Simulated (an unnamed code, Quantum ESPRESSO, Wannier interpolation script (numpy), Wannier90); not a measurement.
# free-standing square Ti monolayer, spacing 2.603 A: anisotropy of the anomalous Hall effect, part 2 of 2

Aim: see how the Hall vector of free-standing square Ti monolayer, spacing 2.603 A follows the direction of the moments.

unnamed code; PBE, plane waves, spinors with spin–orbit coupling; Wannier interpolation.

So far. Step 4 (Sums over the zone): On the meshes from coarse to fine the spin Hall component z:xy at 300 K reads -0.047, -0.047 and -0.047 (hbar/e) e²/h. The value is small. Step 5 (SCF on spinors, the unnamed code): The run ends ferromagnetic, in the typed pattern.

## (6) Overlaps and projections

Level of this step: PBE plane-wave DFT on spinors with spin-orbit coupling, norm-conserving fully relativistic potentials; Wannier functions (unnamed code).

The Wannier step is made anew for this run.

Trial orbitals: Ti 4s, Ti 4p and Ti 3d (18 spinor functions). The windows are counted from the Fermi energy of the run before: outer to 38.0 eV above it, frozen to 3.0 eV.

input.yaml

```yaml
crystal:
  lattice:
    - [2.603, 0.0, 0.0]
    - [0.0, 2.603, 0.0]
    - [0.0, 0.0, 14.0]
  atoms:
    - { symbol: Ti, position: [0.0, 0.0, 0.5], spin: 1.0, spin_axis: [1.0, 0.0, 0.0] }
kpoints:
  mp_grid: { grid: [8, 8, 1] }
scf:
  occupations: { method: fermi_dirac, width: 0.05 }
  n_extra_bands: 16
  max_iter: 120
hamiltonian:
  xc: pbe
  pseudopotentials: { kind: nc_fr }
magnetization:
  noncollinear: true
  spin_orbit: true
basis:
  ecutwfc: 910.0
checkpoint:
  read: ck
  post_process_only: true
output:
  wannier:
    kmesh: [5, 5, 1]
    projections:
      - { species: Ti, l: s, shell: 4 }
      - { species: Ti, l: p, shell: 4 }
      - { species: Ti, l: d, shell: 3 }
    seedname: w
    disentanglement: { window: [-5.28, 37.17], frozen_window: [-5.28, 2.17] }
```

The run is started by

```sh
$ dft run input.yaml --threads 2 --pin off --max-ram 6144MiB --backend cpu --events-out ev --progress --plain --runs-dir out
```

Numbers of over 12 decimals in the logs are rounded to 6 here.

Output:

```text
[...]
Ti: the file doesn't list 4p, so it is added from the neutral free atom
[...]
Crystal: 1 atoms, lattice volume = 94.859 Å³
Basis set: ecut = 910 eV, 5901 PW (Γ)
Bands: 28, of which v1, the nominal top of the filled ones, is band 12 counted from 1 (11 counted from 0)
Symmetry: 4 space group operations + 4 with time reversal
[...]
k-points: 25 of 64
[...]
--- Band table (eV; the first three rows and the last of 25) ---
  k-point 0: bands = [... 8 lower, -5.1318, -4.5922, -2.3993, -1.7156, -1.5529, -1.1157, -0.8850, -0.2713, ... 12 higher]
  k-point 1: bands = [... 8 lower, -4.7019, -4.1564, -2.1332, -1.4489, -1.3258, -1.1902, -0.6636, -0.3421, ... 12 higher]
  k-point 2: bands = [... 8 lower, -3.6251, -3.0602, -1.5771, -1.4928, -0.7981, -0.7352, -0.6027, 0.0281, ... 12 higher]
  k-point 24: bands = [... 8 lower, -3.2423, -3.0085, -1.0642, -1.0642, -0.2199, -0.2199, 1.1178, 1.7592, ... 12 higher]
[key lines of the parts left out:]
Magnetization: |M| = 1.0363 μB,  M = (+1.0363, +0.0000, +0.0000) μB
Free energy (F): -1612.892965 eV
Fermi energy:    -0.834950 eV
```

Wall time 2 min (2 threads of Arm Neoverse V2, shared host); peak memory 1.1 GiB; 3.9 min of CPU time.

The run warns that some states missed the solver's threshold; the test on the path below shows whether that reached the model.

The run wrote the overlaps, projections and energies for the next step.

## (7) Interpolation on dense meshes

The script again builds its own model from the overlaps and sums it.

berry.in

```
seed = w
model = projections
fermi_energy = -0.83495
temperature = 300
threads = 2
electrons = 4
moments = 0.596 -0.000 0.000
meshes = 65 65 1  135 135 1  200 200 1
reduce_mesh = true
outer_window = -5.28 37.11
frozen_window = -5.28 2.17
subspace_iterations = 15
spread_steps = 150
start = atomic
l_leaves_out = 2  # p shells of the metals
broadening = 0.2
plane = -0.5 -0.5 -0.0  1 0 0  0 1 0
plane_points = 61
node_window = 0.2
node_mesh = 14
tight_binding_limit = true
bands_file = bands.tsv
path = 0 0 0  0 0.5 0  0.5 0.5 0  0 0 0
check_window = 1.5
```

The run is started by

```sh
$ python berry.py berry.in
```

Output:

```text
Wannier interpolation of Berry-phase quantities

 bands 121, functions 18, k-points 25 (5 5 1), neighbours 6
 states in the outer window: 104 to 112; frozen: 8 to 12
 subspace: Omega_I = 17.0016 A^2 after 15 iterations; least singular value of the projections 4.90e-02; spread descent 150 steps; share on the trial orbitals 0.9462
 total spread 23.5411 A^2
   n      centre (A)                     spread (A^2)
   1    0.0067    0.0015    5.8469     1.4083
   2   -0.0084   -0.0034    5.8471     1.4077
   3    0.0052    0.0013    8.1531     1.4081
   4   -0.0068   -0.0030    8.1530     1.4079
   5   -0.0213    0.0000    6.9429     2.2066
   6    0.0273    0.0000    6.9467     2.2072
[...]
sums are averaged over 8 operations of the point group (4 with time reversal)
 Fermi level of the model for 4 electrons at 300 K: -0.8812 eV (-46 meV from the typed one)

 bands on the path within 1.5 eV of the Fermi level: miss against the run's own, r.m.s. 34.1 meV, largest 123 meV (541 levels)
 model ready after 3 s

 anomalous Hall conductivity at the Fermi level (S/cm)
   mesh            T = 0: yz          zx          xy    |  T: yz          zx          xy       seconds   points summed
   65   65    1          1.6         0.0         0.0  |         1.6         0.0         0.0       1.0      4225
  135  135    1          1.6         0.0         0.0  |         1.7         0.0         0.0       1.1      4900
  200  200    1          1.6         0.0         0.0  |         1.7         0.0         0.0       2.5     11025
 mesh 65 65 1: spin Hall z:xy x:yz y:zx    -170.9      -0.7     -44.2; orbital    1157.1    -309.8     284.7; Nernst   0.001   0.000   0.000
 mesh 135 135 1: spin Hall z:xy x:yz y:zx    -134.1      -0.5     -68.4; orbital    1157.3    -309.8     285.3; Nernst   0.000   0.000   0.000
 mesh 200 200 1: spin Hall z:xy x:yz y:zx    -136.2      -0.5     -62.6; orbital    1157.4    -309.8     285.3; Nernst   0.001   0.000   0.000
 without the off-diagonal position elements, mesh 135 135 1, at T:         0.7         0.0         0.0
 largest part removed by the averaging on the shifted mesh 65 65 1 (noise of model and mesh): ahc 7, shc 27, ohc 0

 at the Fermi level, T = 300 K: states below 4.000, density of states 1.935 /eV a cell
 anomalous Nernst conductivity yz zx xy (A/(m K)):     0.001     0.000     0.000
 plasma energies xx yy zz (eV):    3.191    3.212    0.000
 spin moment of the model (muB):    1.058    0.000    0.000
 orbital moment about the atoms (muB):  -0.0102   0.0000   0.0000
 spin Hall conductivity ((hbar/e) S/cm); rows current, columns field
   x         0.0        0.0        0.0
             0.0        0.0       -0.5
             0.0        0.0        0.0
   y         0.0        0.0        1.1
             0.0        0.0        0.0
           -62.6        0.0        0.0
   z         0.0     -136.2        0.0
           125.1        0.0        0.0
             0.0        0.0        0.0
 orbital (atom-centred) Hall conductivity ((hbar/e) S/cm); rows current, columns field
   x         0.0        0.0        0.0
             0.0        0.0     -309.8
             0.0     -283.8        0.0
   y         0.0        0.0      309.8
             0.0        0.0        0.0
           285.3        0.0        0.0
   z         0.0     1157.4        0.0
         -1156.5        0.0        0.0
             0.0        0.0        0.0
[...]
curvature map on 61 x 61 points: largest |Omega| x y z (A^2)        0.4        0.1        1.6

 touching points of neighbouring bands within 0.2 eV: 2 found (0 s; the search isn't exhaustive)
    k (fractional)              lower band  E-EF (eV)  Chern number
   0.5000  -0.4992   0.0000        3      -0.191 line or unresolved
  -0.4864  -0.1281   0.0000        4       0.102 line or unresolved

 done after 9 s
```

It took 9.5 s on 2 threads; peak memory 0.22 GiB; 15 s of CPU time.

Counting electrons on the dense mesh moves the Fermi energy by -46 meV from the typed one; the mesh and smearing of the self-consistent run and the miss of the model all enter. All sums of the script use the moved value.

The model follows the run's bands within 1.5 eV of the Fermi energy to 34 meV r.m.s. and 123 meV at worst, inside the 50 and 400 meV that were set as limits.

The magnetic point group allows no Hall current in the plane, so the Hall and Nernst sums vanish at every filling.

## (8) Trends

| run | Hall conductance, xy (e²/h) | miss along the path near the Fermi energy, r.m.s. (eV) |
| --- | --- | --- |
| spin along (0.00, 0.00, 1.00) | 0.099 | 0.0337 |
| spin along (1.00, 0.00, 0.00) | 0 | 0.0341 |

## (9) What came out

```yaml
hall_conductance_xy_spin_along_0p00_0p00_1p00: 0.099 e²/h
hall_conductance_xy_spin_along_1p00_0p00_0p00: 0 e²/h
```

In words: The sheet's Hall conductance is 0.099 e²/h with the spin along the normal and 0 e²/h with it in the plane, where the symmetry of this direction forbids it at every filling. In doubt for spin along (0.00, 0.00, 1.00): the spin Hall value (on the coarsest mesh the averaging over the point group removed a part that isn't small against it). The key l_leaves_out is set in some of the runs alone, so the orbital Hall values in their logs rest on different operators. Some of the Wannier steps also ran the program's own minimisation, which isn't used in the sums. The free energies of the axes agree within 0.05 meV a cell, too close to name an easy axis. Only the intrinsic part is computed; wherever there are carriers, scattering adds side-jump and skew parts of either sign. The typed magnetic state was kept; it was not shown to be the lowest, and a real sample may order otherwise. The atoms were not relaxed.

[Logs and program files are shortened in this print: banners, set-up blocks, solver, clock and traceback lines can be left out without a mark of their own.]

[Logs are printed without paths, hosts, clocks, repeated set-up lines and the standing remarks that a program may print on its own settings, such as how far it seeks lower states.]

[Hosts, paths, dates, database ids (printed as entryN), source tags and the programs' standing remarks are cut or masked in the printed files.]

[Where a cell is said to come from a database of computed structures, the database is the Materials Project.]

[Lattice constants of own cells that a recipe calls measured were typed without a cited source.]

[This study's Quantum ESPRESSO runs used version 7.5.]
